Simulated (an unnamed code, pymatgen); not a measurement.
# What does LiCu5 look like in a diffractometer?

Space group P6/mmm (no. 191), a = 4.8745 Å, c = 4.0811 Å.

| site | atom | x | y | z |
| --- | --- | --- | --- | --- |
| 2c | Cu | 2/3 | 1/3 | 0 |
| 3g | Cu | 0 | 1/2 | 1/2 |
| 1a | Li | 0 | 0 | 0 |

A made-up structure: cell and coordinates come from a PBE relaxation of a made-up starting structure.

Predict the lines for X-rays of λ = 0.6887 Å, 1° to 50° (the 25 strongest lines), with isotropic B of 1.25 Å² (Cu) and 2.27 Å² (Li).

```csv
2θ (°),d (Å),I,hkl
9.358,4.2214,100.0,100
9.680,4.0811,7.1,001
16.245,2.4372,7.4,110
18.779,2.1107,17.8,200
18.944,2.0925,76.0,111
19.431,2.0405,31.9,002
21.168,1.8748,86.8,201
21.606,1.8372,19.5,102
24.927,1.5955,11.8,210
25.429,1.5646,3.4,112
27.150,1.4671,9.8,202
30.004,1.3303,14.3,301
31.801,1.2569,8.9,212
32.828,1.2186,13.3,220
33.703,1.1879,8.6,113
34.209,1.1708,3.2,310
35.053,1.1434,11.9,203
38.432,1.0462,12.6,222
39.391,1.0217,6.8,401
39.450,1.0203,1.8,004
39.643,1.0155,3.2,312
40.636,0.9917,1.4,104
41.229,0.9780,3.2,303
45.066,0.8986,3.9,411
48.782,0.8338,2.1,403
```

The strongest lines are 100 at 9.36°, 201 at 21.17° and 111 at 18.94°. These are simulated lines (pymatgen; kinematic powder X-ray diffraction, neutral independent atoms without anomalous dispersion, Lorentz-polarisation factor of an unpolarised beam without monochromator).

Intensity goes as |F|² × multiplicity × Lorentz-polarisation factor, with F = Σ f exp(−B s²) × Σ exp 2πi(hx + ky + lz) over the elements, s = sin θ/λ (f in electrons):

| hkl | s (Å⁻¹) | Cu: f·T × phase sum | Li: f·T × phase sum | abs F | m | LP | I |
| --- | --- | --- | --- | --- | --- | --- | --- |
| 100 | 0.118 | 26.01 × (-2.00) | 2.01 × (1.00) | 50.0 | 6 | 297.6 | 100.0 |
| 001 | 0.123 | 25.85 × (-1.00) | 1.98 × (1.00) | 23.9 | 2 | 278.0 | 7.1 |
| 200 | 0.237 | 20.67 × (2.00) | 1.45 × (1.00) | 42.8 | 6 | 72.2 | 17.8 |

For 100, |F| is 38 % of what all atoms in phase would give; for 001 it is 18 %.

Predict the lines for neutrons of λ = 2.52 Å, 5° to 150° (lines of intensity 1 or more), with no thermal factor.

| 2θ (°) | d (Å) | I | hkl |
| --- | --- | --- | --- |
| 34.733 | 4.2214 | 55.0 | 100 |
| 35.967 | 4.0811 | 5.3 | 001 |
| 62.260 | 2.4372 | 2.3 | 110 |
| 73.305 | 2.1107 | 10.0 | 200 |
| 74.049 | 2.0925 | 48.6 | 111 |
| 76.265 | 2.0405 | 23.3 | 002 |
| 84.454 | 1.8748 | 100.0 | 201 |
| 86.603 | 1.8372 | 27.3 | 102 |
| 104.315 | 1.5955 | 24.5 | 210 |
| 107.284 | 1.5646 | 2.7 | 112 |
| 118.378 | 1.4671 | 15.1 | 202 |
| 127.129 | 1.4071 | 1.5 | 300 |
| 135.708 | 1.3604 | 1.5 | 003 |
| 142.585 | 1.3303 | 48.9 | 301 |

The strongest lines are 201 at 84.45°, 100 at 34.73° and 301 at 142.59°. These are simulated lines (pymatgen; kinematic powder neutron diffraction, constant wavelength, bound coherent scattering lengths of natural elements, Lorentz factor 1/(sin² θ cos θ), nuclear scattering alone).

Intensity goes as |F|² × multiplicity × Lorentz factor, with F = Σ b exp(−B s²) × Σ exp 2πi(hx + ky + lz) over the elements, s = sin θ/λ (b in fm):

| hkl | s (Å⁻¹) | Cu: b·T × phase sum | Li: b·T × phase sum | abs F | m | L | I |
| --- | --- | --- | --- | --- | --- | --- | --- |
| 201 | 0.267 | 7.72 × (-4.00) | -1.90 × (1.00) | 32.8 | 12 | 3.0 | 100.0 |
| 200 | 0.237 | 7.72 × (2.00) | -1.90 × (1.00) | 13.5 | 6 | 3.5 | 10.0 |
| 110 | 0.205 | 7.72 × (1.00) | -1.90 × (1.00) | 5.8 | 6 | 4.4 | 2.3 |

For 201, |F| is 81 % of what all atoms in phase would give; for 110 it is 14 %.

Scattering powers: Cu Z = 29, b = 7.718 fm and Li Z = 3, b = -1.9 fm. Li scatters neutrons with a negative length.

Run times and hardware (LiCu5), all on 4 threads of Arm Neoverse V1, shared host:

| program | run | level | atoms | k-mesh | cutoff | wall time |
| --- | --- | --- | --- | --- | --- | --- |
| pymatgen | X-ray powder pattern | – | – | – | – | 1.5 s |
| pymatgen | neutron powder pattern | – | – | – | – | 1.5 s |
| unnamed code | cell relaxation | PBE, spin-polarised | 6 | 7×7×8 | 420 eV | 73 s |

[Logs are printed without paths, hosts, clocks, repeated set-up lines and the standing remarks that a program may print on its own settings, such as how far it seeks lower states.]

[A formula made up here can match a known compound.]
